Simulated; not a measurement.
# Simulated STM of Fe(110)-(2x2)-Cu surface alloy, part 3 of 3

Wanted: filled- and empty-state images of Fe(110)-(2x2)-Cu surface alloy.

Plane-wave DFT, PBE, built-in PAW (the session's first sound run).

So far, work function, upper face (eV): step 2 (relaxing the slab) 4.63; step 3 (images and spectra) 4.60.

### 4. The same run with other settings

Level of this step: plane-wave DFT, PBE, built-in PAW; Tersoff-Hamann images.

A run with a changed input: it repeats the earlier run that gave the images with kpoints.mp_grid.grid from [14, 14, 1] to [3, 3, 1]; its output block differs too.

Contents of input.yaml:

```yaml
crystal:
  lattice:
    - [4.9709858177, 0.0, 0.0]
    - [1.6569952726, 4.6866903745, 0.0]
    - [0.0, 0.0, 23.388189386]
  atoms:
    - { symbol: Fe, position: [0.0, 0.0, 0.3634312969], spin: 2.5 }
    - { symbol: Fe, position: [0.0, 0.5, 0.3634312969], spin: 2.5 }
    - { symbol: Fe, position: [0.5, 0.0, 0.3634312969], spin: 2.5 }
    - { symbol: Fe, position: [0.5, 0.5, 0.3634312969], spin: 2.5 }
    - { symbol: Fe, position: [0.25, 0.25, 0.4502014366], spin: 2.5 }
    - { symbol: Fe, position: [0.25, 0.75, 0.4502014366], spin: 2.5 }
    - { symbol: Fe, position: [0.75, 0.25, 0.4502014366], spin: 2.5 }
    - { symbol: Fe, position: [0.75, 0.75, 0.4502014366], spin: 2.5 }
    - { symbol: Fe, position: [-0.0012630957, -0.0012630957, 0.5363385291], spin: 2.5 }
    - { symbol: Fe, position: [0.0038903385, 0.4961096615, 0.5362312432], spin: 2.5 }
    - { symbol: Fe, position: [0.4961096615, 0.0038903385, 0.5362312432], spin: 2.5 }
    - { symbol: Fe, position: [0.5012630957, 0.5012630957, 0.5363385291], spin: 2.5 }
    - { symbol: Fe, position: [0.25, 0.25, 0.6207369464], spin: 2.5 }
    - { symbol: Fe, position: [0.25, 0.75, 0.6197361318], spin: 2.5 }
    - { symbol: Fe, position: [0.75, 0.25, 0.6197361318], spin: 2.5 }
    - { symbol: Cu, position: [0.75, 0.75, 0.6212583409] }
magnetization:
  spin_polarized: true
kpoints:
  mp_grid: { grid: [3, 3, 1] }
hamiltonian:
  xc: pbe
scf:
  occupations: { method: fermi_dirac, width: 0.05 }
  convergence: { dr2_threshold: 1.0e-09 }
  n_extra_bands: 31
efield:
  axis: 3
  dipole_correction: true
  ramp_position: 0.97
  ramp_width: 0.06
output:
  band_densities: [{ e_range: [-0.7, 0] }, { e_range: [0, 0.7] }]
  write_potential: true
  write_density: true
  volumetric_format: npy
```

Command:

```console
> dft run input.yaml --threads 4 --pin off --max-ram 12288MiB --backend cpu --events-out ev --progress --plain --runs-dir out
```

Numbers of over 12 decimals in the logs are rounded to 6 here.

The log of the run:

```text
[...]
Crystal: 16 atoms, lattice volume = 544.886 Å³
Basis set: ecut = 420 eV, 10711 PW (Γ)
Bands: 161, of which v1, the nominal top of the filled ones, is band 130 counted from 1 (129 counted from 0)
Symmetry: 4 space group operations
k-points: 4 of 9
[...]
Starting moments: Σ|m| = 37.5 μB on 15 of 16 sites
[...]
SCF iter   1: F=—  HF=-73822.059028 eV  |F-HF|=—  |Δ(HF+E_count)|=         —  Δρ=1.15e-1 (↑1.13e-1 ↓1.15e-1)  dr2=3.74e2  dr2_m=2.69e0  M=36.904 μB ∫|m|=37.517 μB  β_m=1.00  ethr=3.10e-3  p=0.000 e·Å  D=3.83e-6 V/Å  ΔV_dip=-0.00 eV  dr2_dipole=3.71e1  V_vac-E_F(+/−)=6.64/6.64 eV  ⟨swp⟩=8.4  Hψ=6403  notcnv=0
[...]
SCF iter  22: F=-73825.570145 eV  HF=-73825.570145 eV  |F-HF|=5.24e-10  |Δ(HF+E_count)|=  3.78e-10  Δρ=6.89e-8 (↑4.37e-8 ↓6.89e-8)  dr2=2.30e-10  dr2_m=7.59e-12  M=37.851 μB ∫|m|=39.904 μB  ethr=1.00e-12  p=0.026 e·Å  D=8.71e-3 V/Å  ΔV_dip=-0.20 eV  dr2_dipole=9.07e-11  V_vac-E_F(+/−)=4.58/4.78 eV  ⟨swp⟩=9.8  Hψ=5165  notcnv=0
SCF 1 converged in 22 iterations: F = -73825.570145 eV  dr2 = 2.30e-10
[...]
SCF converged after 22 iterations
Magnetization: 37.8506 μB (148.4253 up, 110.5747 down)
Absolute magnetization: 39.9088 μB (∫|ρ↑−ρ↓|, with the PAW one-centre terms)
[...]
Per-site moments (μB) at R_I (Å): [(2.649885, 1.025266), (2.648171, 1.025266), (2.648171, 1.025266), (2.649885, 1.025266), (2.417741, 1.014122), (2.427910, 1.020294), (2.427910, 1.020294), (2.426731, 1.024818), (2.332491, 0.998885), (2.461910, 1.002123), (2.461910, 1.002123), (2.332491, 0.998885), (2.614872, 1.002123), (2.713274, 0.998885), (2.713274, 0.998885), (0.146261, 1.017000)]
Free energy (F): -73825.570145 eV
[...]
Internal energy: -73825.459043 eV  (E = F + TS)
E sigma→0 (E₀):  -73825.514594 eV
Entropy (-TS):   -0.111102 eV (-6.944 meV/atom)
Fermi energy:    3.184338 eV
Dipole field:    D = 0.008706 V/Å  (p = 0.026214 e·Å, saw-weighted, corrected)
Work function:   Φ+ = 4.5783 eV   Φ− = 4.7819 eV
[...]
--- Band table (eV; the first three rows and the last of 8) ---
  k-point 0 ↑: bands = [... 126 lower, 2.0745, 2.1193, 2.1203, 2.1315, 2.2281, 2.2992, 2.3231, 2.3379, ... 27 higher]
  k-point 1 ↑: bands = [... 126 lower, 2.0034, 2.0310, 2.0452, 2.0763, 2.0951, 2.1372, 2.1525, 2.1952, ... 27 higher]
  k-point 2 ↑: bands = [... 126 lower, 1.9025, 1.9247, 1.9725, 1.9813, 2.0719, 2.1689, 2.1756, 2.1949, ... 27 higher]
  k-point 3 ↓: bands = [... 126 lower, 4.4201, 4.5582, 4.6365, 4.7410, 4.7546, 4.7660, 4.8297, 4.8349, ... 27 higher]
--- Band densities, each state counted as filled ---
  window                                       electrons  max residual (eV)  cut levels
  e_range: [-0.7, 0]                8.222222 + 11.000000             6.4e-6           0
  e_range: [0, 0.7]                  2.222222 + 5.888889             7.8e-6           0
```

The job ended after 57 s (4 threads of Intel Xeon Platinum 8375C at 2.90GHz (Ice Lake), shared host; peak memory 2.3 GiB).

```csv
quantity,this run,earlier run,difference
"work function, upper face (eV)",4.578,4.597,-0.018
"work function, lower face (eV)",4.782,4.746,0.036
dipole along the normal (e·Å),0.02621,0.01923,0.0070
total moment (μB),37.85,38.64,-0.79
decay constant at -0.7 V (Å⁻¹),1.182,1.168,0.014
"corrugation at -0.7 V, setpoint from 3.5 Å (Å)",0.1148,0.08250,0.032
"corrugation at -0.7 V, setpoint from 3.5 Å, polarised tip (Å)",0.04889,0.02846,0.020
decay constant at +0.7 V (Å⁻¹),1.056,1.062,-0.0059
"corrugation at +0.7 V, setpoint from 3.5 Å (Å)",0.2070,0.1667,0.040
```

What moves beyond 0.01 in its unit (for the dipole 0.5 % and 5e-5 e·Å, for corrugations under 0.1 Å a tenth of their size): dipole along the normal (+0.00699 e·Å), total moment (-0.789 μB), corrugation at -0.7 V, setpoint from 3.5 Å, polarised tip (+0.0204 Å), corrugation at +0.7 V, setpoint from 3.5 Å (+0.0403 Å) and corrugation at -0.7 V, setpoint from 3.5 Å (+0.0323 Å), among others.

The change shows in the results, which are not taken further.

### 5. Varying the input

Another changed input: it repeats the earlier run that gave the images with scf.eigensolver.kind to davidson and basis.ecutwfc to 400 eV; its output block differs too.

input.yaml: that of step 4 with these lines changed.

```diff
@@ -25,3 +25,3 @@
 kpoints:
-  mp_grid: { grid: [3, 3, 1] }
+  mp_grid: { grid: [14, 14, 1] }
 hamiltonian:
@@ -32,2 +32,3 @@
   n_extra_bands: 31
+  eigensolver: { kind: davidson }
 efield:
@@ -42 +43,3 @@
   volumetric_format: npy
+basis:
+  ecutwfc: "400 eV"
```

The log of the run:

```text
Warning: basis.ecutwfc = 400 eV is below the records' recommended 420 eV, and the density's cutoff is lower with it unless basis.ecutrho_ratio is high enough to keep the records' density cutoff: compare with a run at a higher cutoff
[...]
Crystal: 16 atoms, lattice volume = 544.886 Å³
Basis set: ecut = 400 eV, 9885 PW (Γ)
Bands: 161, of which v1, the nominal top of the filled ones, is band 130 counted from 1 (129 counted from 0)
Symmetry: 4 space group operations
k-points: 57 of 196
[...]
Starting moments: Σ|m| = 37.5 μB on 15 of 16 sites
[...]
SCF iter   1: F=—  HF=-73820.651616 eV  |F-HF|=—  |Δ(HF+E_count)|=         —  Δρ=1.17e-1 (↑1.17e-1 ↓1.15e-1)  dr2=3.85e2  dr2_m=2.71e0  M=36.590 μB ∫|m|=37.523 μB  β_m=1.00  ethr=1.00e-1  p=0.000 e·Å  D=4.86e-6 V/Å  ΔV_dip=-0.00 eV  dr2_dipole=3.90e1  V_vac-E_F(+/−)=6.63/6.63 eV  ⟨swp⟩=5.3  Hψ=49918  notcnv=0
[...]
SCF iter  25: F=-73825.330914 eV  HF=-73825.330914 eV  |F-HF|=5.24e-10  |Δ(HF+E_count)|=  1.89e-10  Δρ=4.82e-8 (↑3.11e-8 ↓4.82e-8)  dr2=6.72e-11  dr2_m=1.65e-12  M=38.639 μB ∫|m|=40.421 μB  ethr=7.62e-12 (applied; sched 1.00e-12)  p=0.019 e·Å  D=6.39e-3 V/Å  ΔV_dip=-0.15 eV  dr2_dipole=1.55e-11  V_vac-E_F(+/−)=4.60/4.75 eV  ⟨swp⟩=2.0  Hψ=33448  notcnv=0
SCF 1 converged in 25 iterations: F = -73825.330914 eV  dr2 = 6.72e-11
[...]
the search or the solves at the SCF's close seem to have found levels that the self-consistency loop had missed (the run counts 1). By its estimate they hold under 1e-12 electrons; where the run keeps them, the occupations were computed again with them
[...]
SCF converged after 25 iterations
an eigenvalue changed by more than its tolerance at an iteration that met the thresholds in force, so the SCF went on 1 time: the last check found none over its tolerance
Magnetization: 38.6394 μB (148.8197 up, 110.1803 down)
Absolute magnetization: 40.4253 μB (∫|ρ↑−ρ↓|, with the PAW one-centre terms)
[...]
Per-site moments (μB) at R_I (Å): [(2.679856, 1.025266), (2.671991, 1.025266), (2.671991, 1.025266), (2.679856, 1.025266), (2.430628, 1.014122), (2.463372, 1.020294), (2.463372, 1.020294), (2.466871, 1.024818), (2.394383, 0.998885), (2.495661, 1.002123), (2.495661, 1.002123), (2.394383, 0.998885), (2.634210, 1.002123), (2.748126, 0.998885), (2.748126, 0.998885), (0.162426, 1.017000)]
Free energy (F): -73825.330914 eV
[...]
Internal energy: -73825.205398 eV  (E = F + TS)
E sigma→0 (E₀):  -73825.268156 eV
Entropy (-TS):   -0.125516 eV (-7.845 meV/atom)
Fermi energy:    3.198188 eV
Dipole field:    D = 0.006392 V/Å  (p = 0.019247 e·Å, saw-weighted, corrected)
Work function:   Φ+ = 4.5966 eV   Φ− = 4.7461 eV
[...]
--- Band table (eV; the first three rows and the last of 114) ---
  k-point 0 ↑: bands = [... 126 lower, 2.0587, 2.1035, 2.1036, 2.1149, 2.2137, 2.2791, 2.3097, 2.3185, ... 27 higher]
  k-point 1 ↑: bands = [... 126 lower, 2.0656, 2.0925, 2.1099, 2.1198, 2.1862, 2.2206, 2.2565, 2.2998, ... 27 higher]
  k-point 2 ↑: bands = [... 126 lower, 2.0640, 2.0939, 2.0989, 2.1207, 2.1730, 2.1847, 2.1969, 2.2255, ... 27 higher]
  k-point 56 ↓: bands = [... 126 lower, 4.1879, 4.2694, 4.2979, 4.3943, 4.3966, 4.4994, 4.5250, 4.6127, ... 27 higher]
--- Band densities, each state counted as filled ---
  window                                       electrons  max residual (eV)  cut levels
  e_range: [-0.7, 0]                8.081633 + 10.301020             1.0e-5           0
  e_range: [0, 0.7]                  2.102041 + 6.301020             7.3e-6           0
```

The job ended after 14 min (4 threads; peak memory 7.4 GiB; 54 min of CPU time).

Numbers from this step:

```yaml
energy_at_zero_smearing: -73825.2682 eV
dipole_along_the_normal: 0.01925 e·Å
step_between_the_vacuum_levels: -0.1495 eV
```

Tip height over the top atom over a1 and a2. Constant current at the density 1.125e-04 e/Å^3, sample bias -0.7 V.

Ten even steps from '0' (3.468 Å) to '9' (3.548 Å):
```
443322234566766554
432211124567888765
432100123578999875
431000013568999986
531000013468999986
532100123457899987
542111223456788876
543222334445566766
433333344444445555
333333444443333344
332233444432211223
332223344332100112
333222333321000012
333322233321000012
344332223321100123
444433223332211223
444433333344333334
444333333455554444
```
Columns: a1 from 0 to 0.944; rows upwards: a2 from 0 to 0.944.

Tip height over the top atom over a1 and a2. Constant current at the density 1.054e-04 e/Å^3, sample bias -0.7 V, tip polarisation 0.4 along the up spin.

Values in Å, 12 rows by 16 columns, each cell a mean:
```
3.502 3.502 3.502 3.500 3.497 3.494 3.493 3.494 3.496 3.499 3.502 3.503 3.503 3.502 3.502 3.502
3.498 3.496 3.495 3.493 3.491 3.489 3.490 3.492 3.497 3.502 3.506 3.509 3.510 3.508 3.504 3.501
3.496 3.492 3.489 3.487 3.487 3.487 3.489 3.491 3.497 3.502 3.508 3.513 3.514 3.512 3.507 3.502
3.496 3.491 3.489 3.488 3.489 3.490 3.492 3.494 3.498 3.502 3.506 3.510 3.512 3.511 3.507 3.502
3.495 3.493 3.492 3.493 3.496 3.498 3.500 3.501 3.501 3.502 3.503 3.504 3.505 3.505 3.503 3.500
3.495 3.495 3.497 3.499 3.502 3.505 3.507 3.507 3.504 3.502 3.500 3.498 3.498 3.498 3.497 3.496
3.496 3.498 3.501 3.504 3.507 3.510 3.512 3.511 3.508 3.503 3.498 3.493 3.491 3.491 3.492 3.494
3.499 3.502 3.505 3.507 3.510 3.512 3.512 3.511 3.507 3.502 3.496 3.491 3.488 3.488 3.490 3.494
3.503 3.507 3.509 3.510 3.511 3.510 3.510 3.507 3.503 3.498 3.493 3.488 3.487 3.489 3.493 3.498
3.507 3.510 3.511 3.511 3.510 3.508 3.506 3.503 3.500 3.495 3.491 3.488 3.487 3.490 3.495 3.501
3.509 3.512 3.512 3.511 3.508 3.505 3.502 3.499 3.496 3.493 3.491 3.490 3.490 3.493 3.498 3.503
3.506 3.509 3.509 3.507 3.504 3.501 3.498 3.496 3.495 3.495 3.495 3.495 3.495 3.496 3.499 3.503
```
Columns: a1 from 0 to 0.944; rows upwards: a2 from 0 to 0.944.

Tip height over the top atom over a1 and a2. Constant current at the density 1.966e-04 e/Å^3, sample bias +0.7 V.

Values in Å, 12 rows by 16 columns, each cell a mean:
```
3.48 3.50 3.51 3.52 3.52 3.52 3.51 3.49 3.48 3.46 3.45 3.44 3.44 3.44 3.45 3.46
3.46 3.48 3.49 3.50 3.50 3.50 3.49 3.48 3.46 3.45 3.43 3.43 3.42 3.42 3.43 3.45
3.45 3.47 3.48 3.49 3.49 3.49 3.48 3.47 3.45 3.44 3.43 3.42 3.42 3.42 3.43 3.44
3.46 3.47 3.48 3.49 3.49 3.49 3.48 3.47 3.45 3.44 3.43 3.42 3.42 3.42 3.43 3.44
3.48 3.49 3.50 3.51 3.52 3.51 3.50 3.49 3.47 3.46 3.44 3.43 3.43 3.44 3.45 3.46
3.49 3.51 3.52 3.53 3.54 3.54 3.53 3.51 3.49 3.48 3.46 3.45 3.45 3.45 3.46 3.48
3.52 3.53 3.55 3.56 3.56 3.56 3.55 3.54 3.52 3.50 3.48 3.47 3.47 3.47 3.49 3.50
3.53 3.55 3.56 3.57 3.57 3.57 3.57 3.55 3.54 3.52 3.50 3.49 3.48 3.49 3.50 3.52
3.54 3.56 3.57 3.58 3.58 3.58 3.57 3.56 3.54 3.52 3.51 3.49 3.49 3.49 3.51 3.53
3.54 3.56 3.57 3.58 3.58 3.57 3.57 3.55 3.54 3.52 3.50 3.49 3.49 3.49 3.50 3.52
3.53 3.55 3.56 3.57 3.57 3.56 3.55 3.54 3.52 3.50 3.49 3.48 3.47 3.48 3.49 3.51
3.51 3.53 3.54 3.55 3.55 3.54 3.53 3.52 3.50 3.49 3.47 3.46 3.46 3.46 3.47 3.49
```
Columns: a1 from 0 to 0.944; rows upwards: a2 from 0 to 0.944.

Tip height over the top atom over a1 and a2. Constant current at the density 1.739e-04 e/Å^3, sample bias +0.7 V, tip polarisation 0.4 along the up spin.

Values in Å, 12 rows by 16 columns, each cell a mean:
```
3.48 3.50 3.51 3.52 3.52 3.52 3.51 3.49 3.47 3.46 3.45 3.44 3.44 3.44 3.45 3.47
3.47 3.48 3.50 3.51 3.51 3.50 3.49 3.48 3.46 3.44 3.43 3.43 3.42 3.43 3.44 3.45
3.46 3.47 3.49 3.50 3.50 3.49 3.49 3.47 3.45 3.44 3.43 3.42 3.42 3.42 3.43 3.44
3.46 3.48 3.49 3.50 3.50 3.50 3.49 3.48 3.46 3.44 3.43 3.42 3.42 3.42 3.43 3.44
3.47 3.49 3.50 3.51 3.52 3.52 3.51 3.49 3.48 3.46 3.45 3.44 3.43 3.44 3.44 3.46
3.49 3.51 3.52 3.53 3.54 3.53 3.53 3.51 3.49 3.48 3.46 3.45 3.45 3.45 3.46 3.47
3.51 3.53 3.54 3.55 3.56 3.56 3.55 3.54 3.52 3.50 3.49 3.48 3.47 3.48 3.48 3.50
3.53 3.54 3.56 3.57 3.57 3.57 3.56 3.55 3.53 3.52 3.50 3.49 3.49 3.49 3.50 3.51
3.54 3.56 3.57 3.57 3.58 3.57 3.57 3.55 3.54 3.52 3.51 3.50 3.50 3.50 3.51 3.52
3.54 3.55 3.57 3.57 3.57 3.57 3.56 3.55 3.53 3.52 3.51 3.50 3.50 3.50 3.51 3.52
3.53 3.54 3.55 3.56 3.56 3.56 3.55 3.53 3.51 3.50 3.49 3.48 3.48 3.48 3.49 3.51
3.51 3.52 3.54 3.54 3.54 3.54 3.53 3.51 3.50 3.48 3.47 3.46 3.46 3.46 3.48 3.49
```
Columns: a1 from 0 to 0.944; rows upwards: a2 from 0 to 0.944.

```csv
quantity,this run,earlier run,difference
"work function, upper face (eV)",4.597,4.597,3.0e-5
"work function, lower face (eV)",4.746,4.746,1.9e-4
dipole along the normal (e·Å),0.01925,0.01923,2.1e-5
total moment (μB),38.64,38.64,-3.9e-4
decay constant at -0.7 V (Å⁻¹),1.168,1.168,-1.1e-5
"corrugation at -0.7 V, setpoint from 3.5 Å (Å)",0.08242,0.08250,-7.9e-5
"corrugation at -0.7 V, setpoint from 3.5 Å, polarised tip (Å)",0.02840,0.02846,-5.5e-5
decay constant at +0.7 V (Å⁻¹),1.062,1.062,-1.2e-5
"corrugation at +0.7 V, setpoint from 3.5 Å (Å)",0.1667,0.1667,-9.1e-6
```

Nothing in the table moves by 0.01 in its unit (for the dipole 0.5 % and 5e-5 e·Å). The run took 25 SCF cycles against 21.

### 6. Results

- work function: 4.60 eV
- filled states, sample bias -0.2 V, setpoint the mean density at 3.5 Å: corrugation 0.12 Å, highest 0.9 Å off the nearest upper atom (Fe)
- filled states, sample bias -0.7 V, setpoint the mean density at 3.5 Å: corrugation 0.082 Å, highest over Cu
- filled states, sample bias -1.5 V, setpoint the mean density at 3.5 Å: corrugation 0.092 Å, highest over Cu
- empty states, sample bias +0.2 V, setpoint the mean density at 3.5 Å: corrugation 0.071 Å, highest over Cu
- empty states, sample bias +0.7 V, setpoint the mean density at 3.5 Å: corrugation 0.17 Å, highest over Fe
- empty states, sample bias +1.5 V, setpoint the mean density at 3.5 Å: corrugation 0.21 Å, highest over Fe

**Reading.** The bright spots lie over a point to the side of Fe or, by bias and height, over Cu in the filled states and over Cu or, by bias and height, over Fe in the empty states, with corrugations from 0.071 to 0.21 Å. Between 3 and 5 Å the density falls as exp(−2κz) with κ from 1.03 to 1.20 Å⁻¹, so the current drops by a factor of 7.9 to 11 per ångström. A spin-polarised tip changes the corrugation; over all biases run the largest change is from 0.092 to 0.026 Å. The Tersoff-Hamann model takes an s-wave tip and leaves out forces between tip and sample. The in-plane cell was held at the value typed in, not relaxed. The magnetic order is the one reached from the typed start; other orders were not compared.

[Logs are printed without paths, hosts, clocks, repeated set-up lines and the standing remarks that a program may print on its own settings, such as how far it seeks lower states.]

[Hosts, paths, dates, database ids (printed as entryN), source tags and the programs' standing remarks are cut or masked in the printed files.]
